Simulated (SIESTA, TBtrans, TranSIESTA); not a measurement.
## Green-function transport: Ca(111) with the stacking steps - - -

Which level of theory is enough for the transmission of Ca(111) with the stacking steps - - -? The current runs along the third cell vector; the first and last atoms are layers of the leads.

Program: SIESTA 5.4.2, TranSIESTA 5.4.2 and TBtrans 5.4.2. Level of theory: PBE, numerical atomic orbitals (DZP), PseudoDojo norm-conserving files converted to PSML; other levels are named step by step, in the first sound run; inputs show where later runs differ. Results are calculated unless marked as measured.

Report form: the programs' logs are mostly left out.

## Step 1: Set-up

The cell holds 15 atoms: 15 Ca. Its edges and angles: a = 3.903 Å, b = 3.903 Å, c = 47.805 Å, α = 90.0°, β = 90.0°, γ = 60.0°. Regions: left electrode layer, 3 atoms (3 Ca); scattering region, 9 atoms (9 Ca); right electrode layer, 3 atoms (3 Ca). The structure's axis is c.

Coordinates:

```
Ca
1.0
     3.90323    0.00000    0.00000
     1.95161    3.38030    0.00000
     0.00000    0.00000   47.80460
Ca
15
Cartesian
  0.0000 0.0000 1.5935
  1.9516 1.1268 4.7805
  3.9032 2.2535 7.9674
  0.0000 0.0000 11.1544
  1.9516 1.1268 14.3414
  3.9032 2.2535 17.5284
  1.9516 1.1268 20.7153
  0.0000 0.0000 23.9023
  3.9032 2.2535 27.0893
  0.0000 0.0000 30.2762
  1.9516 1.1268 33.4632
  3.9032 2.2535 36.6502
  0.0000 0.0000 39.8372
  1.9516 1.1268 43.0241
  3.9032 2.2535 46.2111
```

## Step 2: The electrode

The half-infinite leads enter through self-energies, which come from the Hamiltonian of one bulk principal layer. This run also gives the lead's Fermi level, to which the junction is matched.

ELEC.fdf

```
SystemLabel ELEC
NumberOfAtoms 3
NumberOfSpecies 1
%block ChemicalSpeciesLabel
  1 20 Ca
%endblock ChemicalSpeciesLabel
LatticeConstant 1.0 Ang
%block LatticeVectors
  3.903229 0.000000 0.000000
  1.951615 3.380296 0.000000
  0.000000 0.000000 9.560920
%endblock LatticeVectors
AtomicCoordinatesFormat Ang
%block AtomicCoordinatesAndAtomicSpecies
  0.000000 0.000000 1.593487 1
  1.951615 1.126765 4.780460 1
  3.903229 2.253531 7.967434 1
%endblock AtomicCoordinatesAndAtomicSpecies
XC.Functional GGA
XC.Authors PBE
PAO.BasisSize DZP
PAO.EnergyShift 0.01 Ry
PAO.SplitNorm 0.15
Mesh.Cutoff 300 Ry
ElectronicTemperature 300 K
Spin non-polarized
MaxSCFIterations 200
SCF.MustConverge true
SCF.DM.Tolerance 0.0001
SCF.H.Tolerance 0.001 eV
SCF.Mixer.Method Pulay
SCF.Mixer.Weight 0.05
SCF.Mixer.History 10
WriteMullikenPop 1
%block kgrid.MonkhorstPack
  8 0 0 0.0
  0 8 0 0.0
  0 0 10 0.0
%endblock kgrid.MonkhorstPack
Diag.ParallelOverK true
TS.HS.Save true
TS.DE.Save true
```

Launch:

```sh
> OMP_NUM_THREADS=1 mpirun -n 4 siesta ELEC.fdf > dzp.lead.out
```

It took 5.9 s on 4 MPI ranks of Intel Xeon at 2.70GHz, shared host; peak memory 0.69 GiB.

This step gave:

* free energy: -3156.2976 eV
* Fermi energy: -3.110 eV
* orbitals: 27
* largest coupling past the next principal layer: 0 eV

SIESTA lists orbital radii in bohr. The longest on the lead's atoms, 8.41 bohr, is 4.45 Å, so two such orbitals overlap up to 8.90 Å; the nearest atoms of layers two apart are 12.95 Å apart. The projectors of the pseudopotentials let the Hamiltonian reach a little farther than the overlap.

A principal layer may touch only the next one. The stored Hamiltonian has no element past the next layer.

## Step 3: The junction at zero bias, case PBE, DZP

This step: PBE, numerical atomic orbitals (DZP), PseudoDojo norm-conserving files converted to PSML; open system by non-equilibrium Green functions (TranSIESTA 5.4.2).

The scattering region is made self-consistent with the leads attached; the density comes from a contour in the complex plane, and the charge is free to flow in or out.

DEV.fdf

```
SystemLabel DEV
NumberOfAtoms 15
NumberOfSpecies 1
%block ChemicalSpeciesLabel
  1 20 Ca
%endblock ChemicalSpeciesLabel
LatticeConstant 1.0 Ang
%block LatticeVectors
  3.903229 0.000000 0.000000
  1.951615 3.380296 0.000000
  0.000000 0.000000 47.804602
%endblock LatticeVectors
AtomicCoordinatesFormat Ang
%block AtomicCoordinatesAndAtomicSpecies
  0.000000 0.000000 1.593487 1
  1.951615 1.126765 4.780460 1
  3.903229 2.253531 7.967434 1
  0.000000 0.000000 11.154407 1
  1.951615 1.126765 14.341381 1
  3.903229 2.253531 17.528354 1
  1.951615 1.126765 20.715328 1
  0.000000 0.000000 23.902301 1
  3.903229 2.253531 27.089275 1
  0.000000 0.000000 30.276248 1
  1.951615 1.126765 33.463222 1
  3.903229 2.253531 36.650195 1
  0.000000 0.000000 39.837169 1
  1.951615 1.126765 43.024142 1
  3.903229 2.253531 46.211116 1
%endblock AtomicCoordinatesAndAtomicSpecies
XC.Functional GGA
XC.Authors PBE
PAO.BasisSize DZP
PAO.EnergyShift 0.01 Ry
PAO.SplitNorm 0.15
Mesh.Cutoff 300 Ry
ElectronicTemperature 300 K
Spin non-polarized
MaxSCFIterations 200
SCF.MustConverge true
SCF.DM.Tolerance 0.002
SCF.H.Tolerance 0.03 eV
TS.SCF.DM.Tolerance 0.0001
TS.SCF.H.Tolerance 2.205e-04 Ry
SCF.Mixer.Method Pulay
SCF.Mixer.Weight 0.05
SCF.Mixer.History 10
WriteMullikenPop 1
%block kgrid.MonkhorstPack
  8 0 0 0.0
  0 8 0 0.0
  0 0 2 0.0
%endblock kgrid.MonkhorstPack
%block TS.Elecs
  Left
  Right
%endblock TS.Elecs
%block TS.Elec.Left
  HS ELEC.TSHS
  DM-init bulk
  chemical-potential Left
  semi-inf-direction -A3
  electrode-position 1
  bulk true
  Eta 0.0001 eV
  Out-of-core true
  tbt.Out-of-core false
%endblock TS.Elec.Left
%block TS.Elec.Right
  HS ELEC.TSHS
  DM-init bulk
  chemical-potential Right
  semi-inf-direction +A3
  electrode-position end -1
  bulk true
  Eta 0.0001 eV
  Out-of-core true
  tbt.Out-of-core false
%endblock TS.Elec.Right
%block TS.ChemPots
  Left
  Right
%endblock TS.ChemPots
%block TS.ChemPot.Left
  mu V/2
  contour.eq
    begin
      C-Left
      T-Left
    end
%endblock TS.ChemPot.Left
%block TS.Contour.C-Left
  part circle
  from -70.0 eV + V/2 to -10 kT + V/2
  points 40
  method g-legendre
%endblock TS.Contour.C-Left
%block TS.Contour.T-Left
  part tail
  from prev to inf
  points 10
  method g-fermi
%endblock TS.Contour.T-Left
%block TS.ChemPot.Right
  mu -V/2
  contour.eq
    begin
      C-Right
      T-Right
    end
%endblock TS.ChemPot.Right
%block TS.Contour.C-Right
  part circle
  from -70.0 eV - V/2 to -10 kT - V/2
  points 40
  method g-legendre
%endblock TS.Contour.C-Right
%block TS.Contour.T-Right
  part tail
  from prev to inf
  points 10
  method g-fermi
%endblock TS.Contour.T-Right
TS.Elecs.Neglect.Principal true
TS.Contours.Eq.Pole 2.5 eV
%block TS.Contours.nEq
  neq
%endblock TS.Contours.nEq
%block TS.Contour.nEq.neq
  part line
  from -|V|/2 - 5 kT to |V|/2 + 5 kT
  delta 0.02 eV
  method mid-rule
%endblock TS.Contour.nEq.neq
Diag.ParallelOverK true
SaveElectrostaticPotential true
DM.UseSaveDM true
SolutionMethod transiesta
TS.Voltage 0 eV
TS.SCF.dQ.Converge false
TS.Contours.nEq.Eta 0.005 eV
```

Launch:

```sh
> OMP_NUM_THREADS=1 mpirun -n 4 siesta DEV.fdf > dzp.scf0.out
```

Elapsed: 45 s, on 4 MPI ranks; peak memory 0.87 GiB.

This step gave:

```
orbitals                         : 135
excess charge of the open region : 4.68e-4 e
```

The open region is not held to a fixed charge; it ends 4.7e-4 electron over neutrality, which is small.

## Step 4: Transmission at zero bias, case PBE, DZP

This step: PBE, numerical atomic orbitals (DZP), PseudoDojo norm-conserving files converted to PSML; open system by non-equilibrium Green functions (TBtrans 5.4.2).

T(E) comes from the Green function of the saved Hamiltonian with both leads attached, energy by energy.

TBT.fdf

```
TS.Voltage 0 eV
%block TBT.k
  14 0 0 0.0
  0 14 0 0.0
  0 0 1 0.0
%endblock TBT.k
%block TBT.Contour.line
  from -1.02 eV to 1.02 eV
  delta 0.04 eV
  method mid-rule
%endblock TBT.Contour.line
TBT.T.Bulk true
TBT.DOS.Gf true
TBT.T.Eig 0
TBT.Elecs.Eta 0.0001 eV
%include DEV.fdf
```

Launch:

```sh
> OMP_NUM_THREADS=1 mpirun -n 4 tbtrans TBT.fdf > dzp.tbt0.out
```

Run time: 12 s. Hardware: 4 MPI ranks; peak memory 0.17 GiB.

Numbers from this step:

* transmission at the Fermi level: 1.085
* open channels of the lead: 1.198
* conductance: 1.093 G₀
* conductance per area: 6.42e14 S/m²

One spin. The transmission by energy, zero at the Fermi level:

energy (eV), transmission and a bar from the least value:
```
   -1.000       0.99 #############
   -0.920       0.98 #############
   -0.800       0.95 ##########
   -0.720       1.04 #################
   -0.600       1.12 #######################
   -0.520       1.06 ##################
   -0.440       1.07 ###################
   -0.360       1.08 ####################
   -0.320       1.02 ################
   -0.240       1.02 ###############
   -0.160       1.05 #################
   -0.040       1.08 ####################
    0.000       1.09 ####################
    0.040       1.15 #########################
    0.160       0.98 ############
    0.240       0.98 ############
    0.320       0.95 ##########
    0.440       0.96 ###########
    0.520       0.82 
    0.600       0.89 #####
    0.720       1.14 #########################
    0.800       1.10 ######################
    0.920       1.21 ##############################
    1.000       1.15 #########################
```

At the mean Fermi level; k in fractions of b1, b2. Transmission by k, the first 40 of 100 rows:

```csv
k1,k2,weight,t
-0.4286,1.58e-17,0.0102,1.705
-0.3571,9.60e-18,0.0102,0.9999
-0.2857,-7.14e-18,0.0102,1.04e-7
-0.2143,7.89e-18,0.0102,0.9999
-0.1429,-3.57e-18,0.0102,0.9999
-0.07143,-1.79e-18,0.0102,0.9999
0,0,0.005102,0.9999
0.5,-7.74e-18,0.005102,1.877
-0.4286,0.07143,0.0102,1.821
-0.3571,0.07143,0.0102,0.996
-0.2857,0.07143,0.0102,0.9997
-0.2143,0.07143,0.0102,5.84e-6
-0.1429,0.07143,0.0102,0.9999
-0.07143,0.07143,0.0102,0.9999
0,0.07143,0.0102,0.9999
0.07143,0.07143,0.0102,0.9999
0.1429,0.07143,0.0102,0.9999
0.2143,0.07143,0.0102,0.9999
0.2857,0.07143,0.0102,5.83e-6
0.3571,0.07143,0.0102,0.9997
0.4286,0.07143,0.0102,0.996
0.5,0.07143,0.0102,1.821
-0.4286,0.1429,0.0102,1.786
-0.3571,0.1429,0.0102,1.488
-0.2857,0.1429,0.0102,0.9996
-0.2143,0.1429,0.0102,0.9992
-0.1429,0.1429,0.0102,0.9979
-0.07143,0.1429,0.0102,0.9999
0,0.1429,0.0102,0.9999
0.07143,0.1429,0.0102,0.9999
0.1429,0.1429,0.0102,0.9999
0.2143,0.1429,0.0102,0.9999
0.2857,0.1429,0.0102,0.9979
0.3571,0.1429,0.0102,0.9991
0.4286,0.1429,0.0102,0.9996
0.5,0.1429,0.0102,1.488
-0.4286,0.2143,0.0102,1.564
-0.3571,0.2143,0.0102,1.564
-0.2857,0.2143,0.0102,0.9985
-0.2143,0.2143,0.0102,0.9995
```

Mulliken DOS an atom, one spin over height of the atomic layer and energy from the Fermi level.

Ten even steps from '_' (0.24 states/eV) to '@' (1.00 states/eV), each cell a mean:
```
::..............::
::............::::
......____......::
::....____......::
..____________....
++==--====--==--==
--::..::::..::::::
..______________..
......____........
..................
..______________..
________________..
________________..
..__..____..____..
__________________
::............::::
@@@@%%****%%@@@@##
______________..__
__________________
__________________
__________________
__________________
```
Columns: height of the atomic layer (Å) from 11.2 to 36.7; rows upwards: energy from the Fermi level (eV) from -1 to 1.

One spin. Open channels of the lead against energy, zero at the Fermi level:

```csv
energy (eV),open channels of the lead
-1.000,0.994
-0.920,0.984
-0.880,1.01
-0.800,0.955
-0.720,1.05
-0.640,1.08
-0.600,1.14
-0.520,1.08
-0.440,1.11
-0.360,1.14
-0.320,1.08
-0.240,1.11
-0.160,1.17
-0.120,1.14
-0.040,1.20
0.000,1.20
0.040,1.26
0.120,1.20
0.160,1.12
0.240,1.12
0.320,1.06
0.360,1.06
0.440,1.15
0.520,0.984
0.600,1.11
0.640,1.17
0.720,1.35
0.800,1.29
0.880,1.35
0.920,1.41
1.000,1.29
```

One spin; device region. The density of states, device by energy, zero at the Fermi level; read off at these points:

energy (eV), density of states, device (states/eV) and a bar from the least value:
```
   -1.000        2.2 
   -0.920        2.1 
   -0.800        2.3 
   -0.720        2.4 
   -0.600        3.2 ##
   -0.520        2.6 #
   -0.480       16.2 ##############################
   -0.440        2.9 ##
   -0.320        2.5 #
   -0.240        2.7 #
   -0.160        2.7 #
   -0.040        2.7 #
    0.000        2.6 #
    0.040        3.0 ##
    0.160        3.1 ##
    0.240        2.9 ##
    0.320        2.5 #
    0.440        5.5 #######
    0.520        7.8 ############
    0.600        2.7 #
    0.720        3.5 ###
    0.800        2.9 ##
    0.880        3.8 ####
    0.920        3.4 ###
    1.000        3.1 ##
```

The conductance is 1.09 G0. By hand: With G0 = 2e²/h = 77.48 µS, G = 1.09 × 77.48 µS = 84.7 µS, a resistance of 11.8 kΩ a cell. Per area that is a resistance of 0.00156 Ω µm², or 0.147 fΩ m² once the contact resistance of the lead's 1.206 channels (thermal mean) is taken off.

## Step 5: The junction at zero bias, case basis TZP, energy shift 0.002 Ry

This step: PBE, numerical atomic orbitals (TZP), PseudoDojo norm-conserving files converted to PSML; open system by non-equilibrium Green functions (TranSIESTA 5.4.2).

Changed here: basis TZP, energy shift 0.002 Ry. A smaller basis is cheaper as a rule and a larger one more complete; the conductance shows what that is worth. The electrode was run again at this level first.

Edit DEV.fdf of step 3 so:

```diff
@@ -32,4 +32,4 @@
 XC.Authors PBE
-PAO.BasisSize DZP
-PAO.EnergyShift 0.01 Ry
+PAO.BasisSize TZP
+PAO.EnergyShift 0.002 Ry
 PAO.SplitNorm 0.15
```

Launch:

```sh
> OMP_NUM_THREADS=1 mpirun -n 4 siesta DEV.fdf > long.scf0.out
```

The job ended after 71 s (4 MPI ranks; peak memory 1 GiB).

The open region is not held to a fixed charge; it ends 1.0e-5 electron under neutrality, which is small.

## Step 6: T(E) at 0 V, case basis TZP, energy shift 0.002 Ry

This step: PBE, numerical atomic orbitals (TZP), PseudoDojo norm-conserving files converted to PSML; open system by non-equilibrium Green functions (TBtrans 5.4.2).

TBT.fdf is that of step 4.

Launch:

```sh
> OMP_NUM_THREADS=1 mpirun -n 4 tbtrans TBT.fdf > long.tbt0.out
```

It took 10 s on 4 MPI ranks; peak memory 0.21 GiB.

One spin. Transmission against energy, zero at the Fermi level:

```csv
energy (eV),transmission
-1.000,0.960
-0.960,0.981
-0.880,1.01
-0.840,1.07
-0.800,1.08
-0.720,1.08
-0.680,1.08
-0.640,1.07
-0.560,1.06
-0.520,1.07
-0.440,1.05
-0.400,1.10
-0.360,1.10
-0.280,1.10
-0.240,1.05
-0.200,1.05
-0.120,1.09
-0.080,1.07
-0.040,1.07
0.000,1.12
0.040,1.13
0.080,1.19
0.120,1.13
0.200,1.15
0.240,1.05
0.280,1.03
0.360,1.01
0.400,1.07
0.440,1.05
0.520,1.10
0.560,1.05
0.640,0.992
0.680,1.12
0.720,1.19
0.800,1.23
0.840,1.16
0.880,1.13
0.960,1.20
1.000,1.23
```

The conductance is 1.11 G0, 1.7 % over that of the case PBE, DZP. Per area that is a resistance of 0.00153 Ω µm², or 0.0940 fΩ m² once the contact resistance of the lead's 1.184 channels (thermal mean) is taken off.

## Step 7: The junction at zero bias, case basis SZP

This step: PBE, numerical atomic orbitals (SZP), PseudoDojo norm-conserving files converted to PSML; open system by non-equilibrium Green functions (TranSIESTA 5.4.2).

Changed here: basis SZP. A smaller basis is cheaper as a rule and a larger one more complete; the conductance shows what that is worth. The electrode was run again at this level first.

Edit DEV.fdf of step 5 so:

```diff
@@ -32,4 +32,4 @@
 XC.Authors PBE
-PAO.BasisSize TZP
-PAO.EnergyShift 0.002 Ry
+PAO.BasisSize SZP
+PAO.EnergyShift 0.01 Ry
 PAO.SplitNorm 0.15
```

Launch:

```sh
> OMP_NUM_THREADS=1 mpirun -n 4 siesta DEV.fdf > szp.scf0.out
```

It took 23 s on 4 MPI ranks; peak memory 0.86 GiB.

The open region is not held to a fixed charge; it ends 2.2e-4 electron over neutrality, which is small.

## Step 8: Transmission at zero bias, case basis SZP

This step: PBE, numerical atomic orbitals (SZP), PseudoDojo norm-conserving files converted to PSML; open system by non-equilibrium Green functions (TBtrans 5.4.2).

TBT.fdf is that of step 6.

Launch:

```sh
> OMP_NUM_THREADS=1 mpirun -n 4 tbtrans TBT.fdf > szp.tbt0.out
```

Wall time 5.5 s (4 MPI ranks); peak memory 0.18 GiB.

One spin. The transmission by energy, zero at the Fermi level:

```csv
energy (eV),transmission
-1.000,0.993
-0.920,0.960
-0.880,1.01
-0.800,0.906
-0.720,0.940
-0.680,1.04
-0.600,1.02
-0.520,0.957
-0.440,0.942
-0.320,0.878
-0.240,0.943
-0.160,0.912
-0.040,0.955
0.000,0.898
0.040,0.958
0.160,0.755
0.240,0.809
0.320,0.816
0.440,0.699
0.520,0.718
0.600,0.764
0.720,0.774
0.800,0.780
0.920,0.916
1.000,0.888
```

The conductance is 0.929 G0, 15 % under that of the case PBE, DZP. Per area that is a resistance of 0.00183 Ω µm², or 0.376 fΩ m² once the contact resistance of the lead's 1.168 channels (thermal mean) is taken off.

## Step 9: Self-consistent junction, 0 V, case basis TZP

This step: PBE, numerical atomic orbitals (TZP), PseudoDojo norm-conserving files converted to PSML; open system by non-equilibrium Green functions (TranSIESTA 5.4.2).

Changed here: basis TZP. A smaller basis is cheaper as a rule and a larger one more complete; the conductance shows what that is worth. The electrode was run again at this level first.

Edit DEV.fdf of step 7 so:

```diff
@@ -32,3 +32,3 @@
 XC.Authors PBE
-PAO.BasisSize SZP
+PAO.BasisSize TZP
 PAO.EnergyShift 0.01 Ry
```

Launch:

```sh
> OMP_NUM_THREADS=1 mpirun -n 4 siesta DEV.fdf > tzp.scf0.out
```

It took 46 s on 4 MPI ranks; peak memory 0.9 GiB.

The open region is not held to a fixed charge; it ends 4.2e-4 electron over neutrality, which is small.

## Step 10: Transmission at zero bias, case basis TZP

This step: PBE, numerical atomic orbitals (TZP), PseudoDojo norm-conserving files converted to PSML; open system by non-equilibrium Green functions (TBtrans 5.4.2).

TBT.fdf is that of step 8.

Launch:

```sh
> OMP_NUM_THREADS=1 mpirun -n 4 tbtrans TBT.fdf > tzp.tbt0.out
```

The job ended after 14 s (4 MPI ranks; peak memory 0.21 GiB).

One spin. The transmission by energy, zero at the Fermi level:

```csv
energy (eV),transmission
-1.000,0.991
-0.920,0.983
-0.800,1.08
-0.720,1.04
-0.600,1.09
-0.520,1.07
-0.440,1.08
-0.320,1.08
-0.280,1.10
-0.240,1.04
-0.160,1.07
-0.040,1.10
0.000,1.11
0.040,1.17
0.160,1.08
0.240,1.06
0.320,0.962
0.440,1.00
0.520,0.970
0.600,0.962
0.720,1.16
0.760,1.18
0.800,1.15
0.920,1.22
1.000,1.16
```

The conductance is 1.11 G0, 2.0 % over that of the case PBE, DZP. Per area that is a resistance of 0.00153 Ω µm², or 0.117 fΩ m² once the contact resistance of the lead's 1.207 channels (thermal mean) is taken off.

## Step 11: Self-consistent junction, 0 V, case functional LDA

This step: LDA, numerical atomic orbitals (DZP), PseudoDojo norm-conserving files converted to PSML; open system by non-equilibrium Green functions (TranSIESTA 5.4.2).

Changed here: functional LDA. The functional moves the levels of the channel against the Fermi level. The electrode was run again at this level first.

Edit DEV.fdf of step 9 so:

```diff
@@ -30,5 +30,5 @@
 %endblock AtomicCoordinatesAndAtomicSpecies
-XC.Functional GGA
-XC.Authors PBE
-PAO.BasisSize TZP
+XC.Functional LDA
+XC.Authors PW92
+PAO.BasisSize DZP
 PAO.EnergyShift 0.01 Ry
```

Launch:

```sh
> OMP_NUM_THREADS=1 mpirun -n 4 siesta DEV.fdf > lda.scf0.out
```

Run time: 38 s. Hardware: 4 MPI ranks; peak memory 0.87 GiB.

The open region is not held to a fixed charge; it ends 3.6e-4 electron over neutrality, which is small.

## Step 12: T(E) at 0 V, case functional LDA

This step: LDA, numerical atomic orbitals (DZP), PseudoDojo norm-conserving files converted to PSML; open system by non-equilibrium Green functions (TBtrans 5.4.2).

TBT.fdf is that of step 10.

Launch:

```sh
> OMP_NUM_THREADS=1 mpirun -n 4 tbtrans TBT.fdf > lda.tbt0.out
```

Elapsed: 11 s, on 4 MPI ranks; peak memory 0.19 GiB.

One spin. The transmission by energy, zero at the Fermi level:

```csv
energy (eV),transmission
-1.000,0.980
-0.920,0.956
-0.800,0.949
-0.720,1.04
-0.600,1.08
-0.560,1.14
-0.520,1.07
-0.480,1.13
-0.440,1.10
-0.320,1.19
-0.240,1.12
-0.160,1.10
-0.040,1.12
0.000,1.19
0.040,1.19
0.160,1.11
0.240,1.07
0.320,0.986
0.440,1.00
0.520,0.934
0.600,0.964
0.720,1.03
0.800,1.09
0.920,1.21
1.000,1.15
```

The conductance is 1.16 G0, 6.6 % over that of the case PBE, DZP. Per area that is a resistance of 0.00146 Ω µm², or 0.0895 fΩ m² once the contact resistance of the lead's 1.240 channels (thermal mean) is taken off.

(Part 1 of 2 ends here.)

[Logs are printed without paths, hosts, clocks, repeated set-up lines and the standing remarks that a program may print on its own settings, such as how far it seeks lower states.]

[Hosts, paths, dates, database ids (printed as entryN), source tags and the programs' standing remarks are cut or masked in the printed files.]
